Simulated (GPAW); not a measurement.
**A Fe chain with an O atom bridging one bond: relaxation, then transmission at several levels**

Aim: the conductance of a Fe chain with an O atom bridging one bond after relaxation, and whether geometry, basis or functional moves it most.

Method: GPAW LCAO, PAW setups; relaxation of the junction within the symmetry of its start, lead ends held, in the first sound run; inputs show where later runs differ, in GPAW 26.7.0.

This is a report of a sequence of runs, with most program output left out.

### Step 1. The starting structure

The cell holds 13 atoms: 12 Fe and 1 O. Its edges and angles: a = 9.000 Å, b = 9.000 Å, c = 27.320 Å, α = 90.0°, β = 90.0°, γ = 90.0°. Regions: left lead, 6 atoms (6 Fe); channel, 1 atom (1 O); right lead, 6 atoms (6 Fe). Vacuum lies along a and b. The structure is stacked along c, and the current runs across the ab planes.

### Step 2. Relaxation

Transmission follows bond lengths closely, so the atoms between the held lead ends are relaxed first, within whatever symmetry the start has.

run.py

```python
import json
from ase import Atoms
from ase.constraints import FixAtoms
from ase.optimize import BFGS
from gpaw import GPAW, FermiDirac

device = Atoms(
    ['Fe', 'Fe', 'Fe', 'Fe', 'Fe', 'Fe', 'O', 'Fe', 'Fe', 'Fe', 'Fe', 'Fe', 'Fe'],
    positions=[
        [4.50000, 4.50000, 1.13000],
        [4.50000, 4.50000, 3.39000],
        [4.50000, 4.50000, 5.65000],
        [4.50000, 4.50000, 7.91000],
        [4.50000, 4.50000, 10.17000],
        [4.50000, 4.50000, 12.43000],
        [5.51560, 4.50000, 13.66000],
        [4.50000, 4.50000, 14.89000],
        [4.50000, 4.50000, 17.15000],
        [4.50000, 4.50000, 19.41000],
        [4.50000, 4.50000, 21.67000],
        [4.50000, 4.50000, 23.93000],
        [4.50000, 4.50000, 26.19000]],
    cell=[[9.0, 0.0, 0.0], [0.0, 9.0, 0.0], [0.0, 0.0, 27.32]],
    pbc=True,
    magmoms=[3.0, 3.0, 3.0, 3.0, 3.0, 3.0, 0.0, 3.0, 3.0, 3.0, 3.0, 3.0, 3.0])

device.set_constraint(FixAtoms([0, 1, 2, 3, 4, 8, 9, 10, 11, 12]))
device.calc = GPAW(mode='lcao', basis='dzp', xc='PBE', h=0.18,
                   kpts={'size': (1, 1, 3), 'gamma': True},
                   symmetry={'tolerance': 1e-3, 'extra_ids': [1, 1, 1, 1, 1, 0, 0, 0, 1, 1, 1, 1, 1]},
                   occupations=FermiDirac(0.1), maxiter=250,
                   mixer=dict(beta=0.05, nmaxold=8, weight=100.0),
                   convergence=dict(density=0.0001), txt='relax.txt')
path = []
opt = BFGS(device, maxstep=0.15)
opt.attach(lambda: path.append((device.get_potential_energy(), device.positions.tolist(), device.get_forces().tolist())))
relaxed = bool(opt.run(fmax=0.05, steps=50))
json.dump(dict(relaxed=relaxed, path=path, positions=device.positions.tolist(), moments=device.get_magnetic_moments().tolist(),
               forces=device.get_forces(apply_constraint=False).tolist()), open('result.json', 'w'))
```

Started as:

```console
$ OMP_NUM_THREADS=1 OPENBLAS_NUM_THREADS=1 python run.py
```

The job ended after 23 min (1 thread of Arm Neoverse V1, shared host; peak memory 1.5 GiB).

Relaxation path:

| step | energy less that of the first step (eV) | largest force (eV/Å) |
| --- | --- | --- |
| 1 | 0.0000 | 9.2900 |
| 2 | -1.2346 | 0.6530 |
| 3 | -1.2472 | 0.4840 |
| 4 | -1.2769 | 0.5352 |
| 5 | -1.2852 | 0.4406 |
| 6 | -1.2954 | 0.1663 |
| 7 | -1.2964 | 0.0199 |

The atoms that moved most (Å):

| atom | dx | dy | dz | length |
| --- | --- | --- | --- | --- |
| O7 | 0.202 | 0.000 | 0.000 | 0.202 |
| Fe6 | -0.121 | 0.000 | 0.008 | 0.121 |
| Fe8 | -0.121 | 0.000 | -0.008 | 0.121 |

The relaxed structure:

```cif
data_structure
_symmetry_space_group_name_H-M 'P 1'
_symmetry_Int_Tables_number 1
_cell_length_a 9.0000
_cell_length_b 9.0000
_cell_length_c 27.3200
_cell_angle_alpha 90.000
_cell_angle_beta 90.000
_cell_angle_gamma 90.000
_cell_volume 2212.92
loop_
_atom_site_label
_atom_site_type_symbol
_atom_site_fract_x
_atom_site_fract_y
_atom_site_fract_z
_atom_site_occupancy
Fe1 Fe 0.50000 0.50000 0.04136 1
Fe2 Fe 0.50000 0.50000 0.12408 1
Fe3 Fe 0.50000 0.50000 0.20681 1
Fe4 Fe 0.50000 0.50000 0.28953 1
Fe5 Fe 0.50000 0.50000 0.37225 1
Fe6 Fe 0.48653 0.50000 0.45525 1
O7 O 0.63528 0.50000 0.50000 1
Fe8 Fe 0.48653 0.50000 0.54475 1
Fe9 Fe 0.50000 0.50000 0.62775 1
Fe10 Fe 0.50000 0.50000 0.71047 1
Fe11 Fe 0.50000 0.50000 0.79319 1
Fe12 Fe 0.50000 0.50000 0.87592 1
Fe13 Fe 0.50000 0.50000 0.95864 1
```

Numbers from this step:

| Quantity | Value |
| --- | --- |
| sum of the site moments | 36.78 μB |

Site moment by atom:

| atom | site moment (μB) |
| --- | --- |
| Fe1 | 3.10 |
| Fe2 | 3.10 |
| Fe3 | 3.10 |
| Fe4 | 3.11 |
| Fe5 | 3.06 |
| Fe6 | 2.87 |
| O7 | 0.12 |
| Fe8 | 2.87 |
| Fe9 | 3.06 |
| Fe10 | 3.11 |
| Fe11 | 3.10 |
| Fe12 | 3.10 |
| Fe13 | 3.10 |

The relaxation lowered the energy of the cell by 1.30 eV (energies extrapolated to zero smearing; the optimiser's log prints free energies). The largest force left on a free atom is 0.020 eV/Å.

### Step 3. Double-zeta polarised basis

Localised orbitals split the wire into layers that couple to their neighbours alone, which is what the Green's function method needs; double zeta with polarisation is the usual level for numbers.

This step: GPAW LCAO, PAW setups; Landauer transmission from Green's functions with principal layers (ASE), zero bias (GPAW 26.7.0).

run.py

```python
import json
import numpy as np
from ase import Atoms
from ase.transport.calculators import TransportCalculator
from gpaw import GPAW, FermiDirac
from gpaw.lcao.tools import get_lcao_hamiltonian
from scipy.linalg import eigh

# The junction with lead layers at both ends, along the third cell vector
device = Atoms(
    ['Fe', 'Fe', 'Fe', 'Fe', 'Fe', 'Fe', 'O', 'Fe', 'Fe', 'Fe', 'Fe', 'Fe', 'Fe'],
    positions=[
        [4.50000, 4.50000, 1.13000],
        [4.50000, 4.50000, 3.39000],
        [4.50000, 4.50000, 5.65000],
        [4.50000, 4.50000, 7.91000],
        [4.50000, 4.50000, 10.17000],
        [4.37877, 4.50000, 12.43755],
        [5.71750, 4.50000, 13.66000],
        [4.37877, 4.50000, 14.88245],
        [4.50000, 4.50000, 17.15000],
        [4.50000, 4.50000, 19.41000],
        [4.50000, 4.50000, 21.67000],
        [4.50000, 4.50000, 23.93000],
        [4.50000, 4.50000, 26.19000]],
    cell=[[9.0, 0.0, 0.0], [0.0, 9.0, 0.0], [0.0, 0.0, 27.32]],
    pbc=True,
    magmoms=[3.0, 3.0, 3.0, 3.0, 3.0, 3.0, 0.0, 3.0, 3.0, 3.0, 3.0, 3.0, 3.0])

# One principal layer of the lead: the first 3 atoms of the device
lead = Atoms(
    ['Fe', 'Fe', 'Fe'],
    positions=[
        [4.50000, 4.50000, 1.13000],
        [4.50000, 4.50000, 3.39000],
        [4.50000, 4.50000, 5.65000]],
    cell=[[9.0, 0.0, 0.0], [0.0, 9.0, 0.0], [0.0, 0.0, 6.78]],
    pbc=True,
    magmoms=[3.0, 3.0, 3.0])

settings = dict(mode='lcao', basis='dzp', xc='PBE', h=0.18,
                occupations=FermiDirac(0.1), maxiter=250,
                mixer=dict(beta=0.05, nmaxold=8, weight=100.0),
                convergence=dict(density=0.0001))
energies = np.arange(-2, 2 + 1e-9, 0.025)
eta = 0.0001
n1, n2 = 1, 1
# k and -k transmit alike, so half of the mesh across the current serves
mesh = [(i, j) for i in range(n1) for j in range(n2) if (i, j) <= (-i % n1, -j % n2)]
weights = np.array([1 if (i, j) == (-i % n1, -j % n2) else 2 for i, j in mesh]) / (n1 * n2)


def ground_state(atoms, size, txt):
    atoms.calc = GPAW(kpts={'size': size, 'gamma': True}, symmetry={'tolerance': 1e-3}, txt=txt, **settings)
    atoms.get_potential_energy()
    return atoms.calc.get_fermi_level()


def blocks(atoms, fermi, points, nz, cells):
    """H - E_F S and S between cell 0 and the cells above it, at each point across the current."""
    kz = np.arange(nz) / nz
    calc = atoms.calc.fixed_density(kpts=[(*k, z) for k in points for z in kz], symmetry='off', txt=None)
    H, S = get_lcao_hamiltonian(calc)
    H = (H - fermi * S).reshape(len(H), len(points), nz, *S.shape[1:])
    S = S.reshape(H.shape[1:])
    phases = [np.exp(-2j * np.pi * kz * R) / nz for R in cells]
    return [(np.einsum('skzij,z->ksij', H, p), np.einsum('kzij,z->kij', S, p)) for p in phases]


def pair(a, b):
    return np.block([[a, b], [b.T.conj(), a]])


def count_channels(h, s, cells, nk=240):
    """Half the number of times that the lead's bands cross each energy, unfolded to its shortest repeat."""
    b = len(h) // cells
    bands = []
    for k in (np.arange(nk + 1) + 0.5) / nk:
        hk, sk = h[:b, :b].copy(), s[:b, :b].copy()
        for R in range(1, cells):
            phase, block = np.exp(2j * np.pi * k * R), slice(R * b, (R + 1) * b)
            hk += h[:b, block] * phase + (h[:b, block] * phase).T.conj()
            sk += s[:b, block] * phase + (s[:b, block] * phase).T.conj()
        w, u = eigh(sk)
        x = u[:, w > 1e-5] / w[w > 1e-5]**0.5  # drop near-dependent combinations
        bands.append(np.r_[eigh(x.T.conj() @ hk @ x, eigvals_only=True), [1e9] * (w <= 1e-5).sum()])
    below = np.array(bands)[:, :, None] < energies
    return (below[1:] != below[:-1]).sum((0, 1)) / 2


fermi_lead = ground_state(lead, (1, 1, 17), 'lead.txt')
fermi_device = ground_state(device, (1, 1, 3), 'device.txt')
T, channels, eigen, tail, misfit, shifts = [], [], [], 0.0, 0.0, []
for first in range(0, len(mesh), 328):
    points = [(i / n1, j / n2) for i, j in mesh[first:first + 328]]
    (H0k, S0k), (H1k, S1k), (H2k, _) = blocks(lead, fermi_lead, points, 5, range(3))
    [(Hk, Sk)] = blocks(device, fermi_device, points, 2, [0])
    tail = max(tail, abs(H2k).max())
    for H0, S0, H1, S1, H, S in zip(H0k, S0k, H1k, S1k, Hk, Sk):
        n = len(S0)
        # Shift the lead onto the potential of the device's first layer
        shift = ((H[:, 0, 0] - H0[:, 0, 0]) / S0[0, 0]).real.mean()
        shifts.append(shift)
        misfit = max(misfit, abs(H[:, :n, :n] - H0 - shift * S0).max())
        Tk, Ck, Ek = [], [], []
        for s in range(len(H)):
            t = s % len(H0)  # a lead without moments serves both spins
            h1, s1 = pair(H0[t] + shift * S0, H1[t] + shift * S1), pair(S0, S1)
            leads = dict(h1=h1, s1=s1, energies=energies, eta=eta, eta1=eta, eta2=eta)
            calc = TransportCalculator(h=H[s], s=S, eigenchannels=3, **leads)
            Tk.append(calc.get_transmission())
            Ek.append(np.sort(calc.eigenchannels_ne, axis=0)[::-1])
            Ck.append(count_channels(h1, s1, 6))
        T.append(Tk)
        channels.append(Ck)
        eigen.append(Ek)
T, channels = np.array(T), np.array(channels)
mean, open_channels = np.einsum('kse,k->se', T, weights), np.einsum('kse,k->se', channels, weights)

print(f'basis functions: device {len(S)}, principal layer {n}')
print(f'Fermi level: lead {fermi_lead:.4f} eV, device {fermi_device:.4f} eV; lead shifted by {np.mean(shifts):.4f} eV')
print(f'largest coupling past the next layer {tail:.2e} eV, largest misfit of the first layer {misfit:.3f} eV')
print('  E-E_F (eV)   ' + 'T up        T down      channels up  channels down')
for e, t, c in zip(energies, mean.T, open_channels.T):
    print(f'{e:10.3f}  ', *[f'{x:11.4e}' for x in t], *[f'{x:9.4f}' for x in c])

kT = 8.617333e-5 * 300
fine = np.linspace(energies[0], energies[-1], 4001)
both = np.exp(np.interp(fine, energies, np.log(np.maximum(mean.sum(0) * 2 / len(mean), 1e-30))))
fermi = lambda mu: 1 / (1 + np.exp(np.clip((fine - mu) / kT, -200, 200)))
slope = fermi(0) * (1 - fermi(0)) / kT
G = np.trapezoid(both * slope, fine) / 2
seebeck = -np.trapezoid(both * slope * fine, fine) / (2 * G * 300) * 1e6
print(f'conductance at 300 K: {G:.5g} G0 a cell; thermopower {seebeck:.4g} uV/K')
bias = [0.1, 0.2, 0.5, 1.0, 1.5, 2.0]
current = [38.74 * np.trapezoid(both * (fermi(V / 2) - fermi(-V / 2)), fine) for V in bias]
for V, I in zip(bias, current):
    print(f'current from the zero-bias T(E) at {V} V: {I:.5g} uA')
zero = abs(energies).argmin()
json.dump(dict(energies=energies.tolist(), T=mean.tolist(), channels=open_channels.tolist(), G=G, seebeck=seebeck,
               bias=bias, current=current, tail=tail, misfit=misfit, shift=np.mean(shifts), n_device=len(S), n_lead=n,
               fermi=[fermi_lead, fermi_device], energy=device.get_potential_energy(),
               moments=device.get_magnetic_moments().tolist(), mesh=mesh, weights=weights.tolist(),
               T_k=T[:, :, zero].tolist(), eigen=np.array(eigen[0]).tolist()), open('result.json', 'w'))
```

Run time: 6.3 min. Hardware: 1 thread; peak memory 1.6 GiB.

Numbers from this step:

| Item | Value |
| --- | --- |
| conductance | 1.793 G₀ |
| largest coupling past the next principal layer | 5.77e-5 eV |
| largest misfit of the first principal layer | 0.1249 eV |
| shift that aligns the lead | 0.007676 eV |
| basis functions of the junction | 193 |
| basis functions of a principal layer | 45 |
| transmission at the Fermi level, spin up | 0.8182 |
| transmission at the Fermi level, spin down | 2.834 |

Each spin. Transmission, zone mean against energy, zero at the Fermi level:

| energy (eV) | T, spin up | T, spin down |
| --- | --- | --- |
| -2.000 | 2.91 | 0.624 |
| -1.900 | 2.90 | 0.707 |
| -1.800 | 2.86 | 0.784 |
| -1.700 | 2.79 | 0.853 |
| -1.600 | 2.69 | 0.910 |
| -1.500 | 2.57 | 0.955 |
| -1.400 | 2.45 | 0.987 |
| -1.300 | 2.30 | 0.998 |
| -1.200 | 2.01 | 1.04 |
| -1.100 | 0.934 | 1.11 |
| -1.000 | 0.918 | 1.18 |
| -0.900 | 0.915 | 1.37 |
| -0.800 | 0.917 | 1.58 |
| -0.700 | 0.923 | 1.81 |
| -0.600 | 0.934 | 2.05 |
| -0.500 | 0.941 | 2.28 |
| -0.400 | 0.973 | 2.50 |
| -0.300 | 0.993 | 2.67 |
| -0.225 | 0.999 | 2.76 |
| -0.200 | 0.997 | 2.78 |
| -0.100 | 0.952 | 2.82 |
| 0.000 | 0.818 | 2.83 |
| 0.100 | 0.603 | 3.28 |
| 0.200 | 0.383 | 3.94 |
| 0.275 | 0.257 | 4.16 |
| 0.300 | 0.224 | 4.12 |
| 0.400 | 0.132 | 3.88 |
| 0.500 | 0.0829 | 3.78 |
| 0.600 | 0.0587 | 3.52 |
| 0.700 | 0.0481 | 2.86 |
| 0.800 | 0.0454 | 2.81 |
| 0.900 | 0.0484 | 2.81 |
| 1.000 | 0.0561 | 2.73 |
| 1.100 | 0.0685 | 2.58 |
| 1.200 | 0.0858 | 2.32 |
| 1.300 | 0.108 | 1.97 |
| 1.400 | 0.136 | 1.62 |
| 1.500 | 0.169 | 1.39 |
| 1.600 | 0.207 | 1.14 |
| 1.700 | 0.249 | 1.05 |
| 1.800 | 0.294 | 1.01 |
| 1.900 | 0.341 | 0.926 |
| 2.000 | 0.390 | 0.815 |

Not self-consistent under bias; the bias window is split evenly. Current through one cell, from the zero-bias transmission against bias:

| bias (V) | current through one cell, from the zero-bias transmission (μA) |
| --- | --- |
| 0.100 | 14.0 |
| 0.200 | 28.4 |
| 0.500 | 73.9 |
| 1.000 | 148 |
| 1.500 | 207 |
| 2.000 | 258 |

The transmission of the three most open eigenchannels by energy, zero at the Fermi level:

| energy (eV) | channel 1 up | channel 2 up | channel 3 up | channel 1 down | channel 2 down | channel 3 down |
| --- | --- | --- | --- | --- | --- | --- |
| -2.000 | 0.996 | 0.967 | 0.673 | 0.624 | 0 | 0 |
| -1.800 | 0.997 | 0.968 | 0.686 | 0.784 | 0 | 0 |
| -1.600 | 0.991 | 0.963 | 0.595 | 0.910 | 0 | 0 |
| -1.400 | 0.995 | 0.962 | 0.425 | 0.987 | 0 | 0 |
| -1.200 | 0.962 | 0.941 | 0.103 | 0.977 | 0.0444 | 0.0165 |
| -1.000 | 0.918 | 4.6e-11 | 5.8e-12 | 0.978 | 0.103 | 0.0914 |
| -0.800 | 0.917 | 0 | 0 | 0.989 | 0.225 | 0.209 |
| -0.600 | 0.934 | 0 | 0 | 0.995 | 0.443 | 0.434 |
| -0.400 | 0.973 | 0 | 0 | 0.995 | 0.672 | 0.665 |
| -0.200 | 0.997 | 0 | 0 | 0.987 | 0.856 | 0.799 |
| 0.000 | 0.818 | 0 | 0 | 0.975 | 0.901 | 0.868 |
| 0.200 | 0.383 | 0 | 0 | 0.966 | 0.935 | 0.705 |
| 0.400 | 0.132 | 0 | 0 | 0.970 | 0.801 | 0.737 |
| 0.600 | 0.0587 | 0 | 0 | 0.967 | 0.939 | 0.812 |
| 0.800 | 0.0454 | 0 | 0 | 0.978 | 0.905 | 0.899 |
| 1.000 | 0.0561 | 0 | 0 | 0.983 | 0.963 | 0.786 |
| 1.200 | 0.0858 | 0 | 0 | 0.990 | 0.674 | 0.647 |
| 1.400 | 0.136 | 0 | 0 | 0.988 | 0.480 | 0.148 |
| 1.600 | 0.207 | 0 | 0 | 0.965 | 0.169 | 0.00208 |
| 1.800 | 0.294 | 0 | 0 | 0.955 | 0.0313 | 0.0247 |
| 2.000 | 0.390 | 0 | 0 | 0.815 | 9.8e-12 | 6.5e-12 |

Couplings past the next layer reach 5.8e-5 eV, small enough to drop; the matrix elements of the cell's first layer differ from the bulk lead's by up to 0.12 eV. That layer keeps its own values in the calculation, and only beyond it is the lead taken as perfect. The Fermi levels of lead and junction count from different zeros of potential, one for each periodic cell; with both set to zero, the small remaining shift is what aligns them. By hand: G = 1.793 × 77.48 μS = 139 μS, a resistance of 7.20 kΩ; at 0.1 V a linear junction would pass 13.9 μA, and the integral over the bias window gives 14.0 μA.

### Step 4. Single-zeta polarised basis

The second zeta is dropped, the polarisation orbitals stay.

run.py: that of step 3 with these lines changed.

```diff
@@ -40,3 +40,3 @@
 
-settings = dict(mode='lcao', basis='dzp', xc='PBE', h=0.18,
+settings = dict(mode='lcao', basis='szp(dzp)', xc='PBE', h=0.18,
                 occupations=FermiDirac(0.1), maxiter=250,
```

Elapsed: 3.1 min, on 1 thread; peak memory 1.6 GiB.

This step gave:

* conductance: 1.864 G₀
* largest coupling past the next principal layer: 5.85e-5 eV
* largest misfit of the first principal layer: 0.02660 eV
* shift that aligns the lead: 0.01123 eV
* basis functions of the junction: 117
* basis functions of a principal layer: 27
* transmission at the Fermi level, spin up: 0.9987
* transmission at the Fermi level, spin down: 2.739

Each spin. The transmission, zone mean by energy, zero at the Fermi level:

| energy (eV) | T, spin up | T, spin down |
| --- | --- | --- |
| -2.000 | 3.01 | 0.853 |
| -1.900 | 3.00 | 0.891 |
| -1.800 | 2.95 | 0.924 |
| -1.700 | 2.87 | 0.950 |
| -1.600 | 2.79 | 0.971 |
| -1.500 | 2.73 | 0.987 |
| -1.400 | 2.54 | 0.996 |
| -1.300 | 2.25 | 0.999 |
| -1.200 | 2.11 | 0.992 |
| -1.100 | 1.57 | 0.952 |
| -1.000 | 0.963 | 1.25 |
| -0.900 | 0.949 | 1.52 |
| -0.800 | 0.938 | 1.84 |
| -0.700 | 0.929 | 2.11 |
| -0.600 | 0.922 | 2.33 |
| -0.500 | 0.919 | 2.50 |
| -0.400 | 0.922 | 2.64 |
| -0.300 | 0.931 | 2.71 |
| -0.200 | 0.950 | 2.74 |
| -0.100 | 0.977 | 2.75 |
| 0.000 | 0.999 | 2.74 |
| 0.100 | 0.957 | 2.69 |
| 0.200 | 0.746 | 3.44 |
| 0.300 | 0.407 | 3.45 |
| 0.400 | 0.167 | 3.29 |
| 0.500 | 0.0648 | 3.29 |
| 0.600 | 0.0290 | 3.14 |
| 0.700 | 0.0179 | 2.91 |
| 0.800 | 0.0164 | 2.78 |
| 0.900 | 0.0203 | 2.83 |
| 1.000 | 0.0292 | 2.74 |
| 1.100 | 0.0434 | 2.49 |
| 1.200 | 0.0636 | 2.16 |
| 1.300 | 0.0899 | 1.79 |
| 1.400 | 0.122 | 1.44 |
| 1.500 | 0.159 | 1.20 |
| 1.600 | 0.201 | 1.08 |
| 1.700 | 0.246 | 1.04 |
| 1.800 | 0.293 | 1.04 |
| 1.900 | 0.340 | 1.03 |
| 2.000 | 0.387 | 0.978 |

Not self-consistent under bias; the bias window is split evenly. Current through one cell, from the zero-bias transmission against bias:

| bias (V) | current through one cell, from the zero-bias transmission (μA) |
| --- | --- |
| 0.100 | 14.4 |
| 0.200 | 28.8 |
| 0.500 | 72.7 |
| 1.000 | 142 |
| 1.500 | 203 |
| 2.000 | 255 |

The transmission of the three most open eigenchannels by energy, zero at the Fermi level:

| energy (eV) | channel 1 up | channel 2 up | channel 3 up | channel 1 down | channel 2 down | channel 3 down |
| --- | --- | --- | --- | --- | --- | --- |
| -2.000 | 0.997 | 0.989 | 0.823 | 0.853 | 0 | 0 |
| -1.800 | 0.991 | 0.977 | 0.814 | 0.924 | 0 | 0 |
| -1.600 | 0.989 | 0.964 | 0.746 | 0.971 | 0 | 0 |
| -1.400 | 0.981 | 0.952 | 0.606 | 0.996 | 0 | 0 |
| -1.200 | 0.996 | 0.989 | 0.120 | 0.992 | 1.5e-12 | 0 |
| -1.000 | 0.963 | 6.6e-9 | 4.8e-11 | 0.986 | 0.161 | 0.0725 |
| -0.800 | 0.938 | 0 | 0 | 0.997 | 0.506 | 0.175 |
| -0.600 | 0.922 | 0 | 0 | 0.998 | 0.748 | 0.380 |
| -0.400 | 0.922 | 0 | 0 | 0.990 | 0.830 | 0.621 |
| -0.200 | 0.950 | 0 | 0 | 0.975 | 0.816 | 0.793 |
| 0.000 | 0.999 | 0 | 0 | 0.983 | 0.901 | 0.733 |
| 0.200 | 0.746 | 0 | 0 | 0.873 | 0.722 | 0.666 |
| 0.400 | 0.167 | 0 | 0 | 0.973 | 0.835 | 0.729 |
| 0.600 | 0.0290 | 0 | 0 | 0.879 | 0.864 | 0.847 |
| 0.800 | 0.0164 | 0 | 0 | 0.989 | 0.891 | 0.876 |
| 1.000 | 0.0292 | 0 | 0 | 0.998 | 0.891 | 0.849 |
| 1.200 | 0.0636 | 0 | 0 | 0.994 | 0.635 | 0.533 |
| 1.400 | 0.122 | 0 | 0 | 0.989 | 0.243 | 0.205 |
| 1.600 | 0.201 | 0 | 0 | 0.992 | 0.0831 | 0.00418 |
| 1.800 | 0.293 | 0 | 0 | 0.994 | 0.0279 | 0.0154 |
| 2.000 | 0.387 | 0 | 0 | 0.964 | 0.0140 | 2.6e-4 |

Site moment by atom:

| atom | site moment (μB) |
| --- | --- |
| Fe1 | 3.19 |
| Fe2 | 3.19 |
| Fe3 | 3.19 |
| Fe4 | 3.20 |
| Fe5 | 3.16 |
| Fe6 | 2.78 |
| O7 | 0.07 |
| Fe8 | 2.78 |
| Fe9 | 3.16 |
| Fe10 | 3.20 |
| Fe11 | 3.19 |
| Fe12 | 3.19 |
| Fe13 | 3.19 |

The conductance, 1.86 G₀, lies 3.9 % above that of the dzp run.

### Step 5. Minimal basis

One function for each valence shell of the setup, as for a first survey of a large system.

run.py: that of step 4 with these lines changed.

```diff
@@ -40,3 +40,3 @@
 
-settings = dict(mode='lcao', basis='szp(dzp)', xc='PBE', h=0.18,
+settings = dict(mode='lcao', basis='sz(dzp)', xc='PBE', h=0.18,
                 occupations=FermiDirac(0.1), maxiter=250,
```

The job ended after 2.3 min (1 thread; peak memory 1.5 GiB).

Numbers from this step:

| Item | Value |
| --- | --- |
| conductance | 1.683 G₀ |
| largest coupling past the next principal layer | 5.86e-5 eV |
| largest misfit of the first principal layer | 0.05016 eV |
| shift that aligns the lead | 0.01161 eV |
| basis functions of the junction | 76 |
| basis functions of a principal layer | 18 |
| transmission at the Fermi level, spin up | 0.9634 |
| transmission at the Fermi level, spin down | 2.406 |

The conductance, 1.68 G₀, lies 6.1 % below that of the dzp run.

(Continued in part 2 of 2.)

[Logs are printed without paths, hosts, clocks, repeated set-up lines and the standing remarks that a program may print on its own settings, such as how far it seeks lower states.]

[Hosts, paths, dates, database ids (printed as entryN), source tags and the programs' standing remarks are cut or masked in the printed files.]
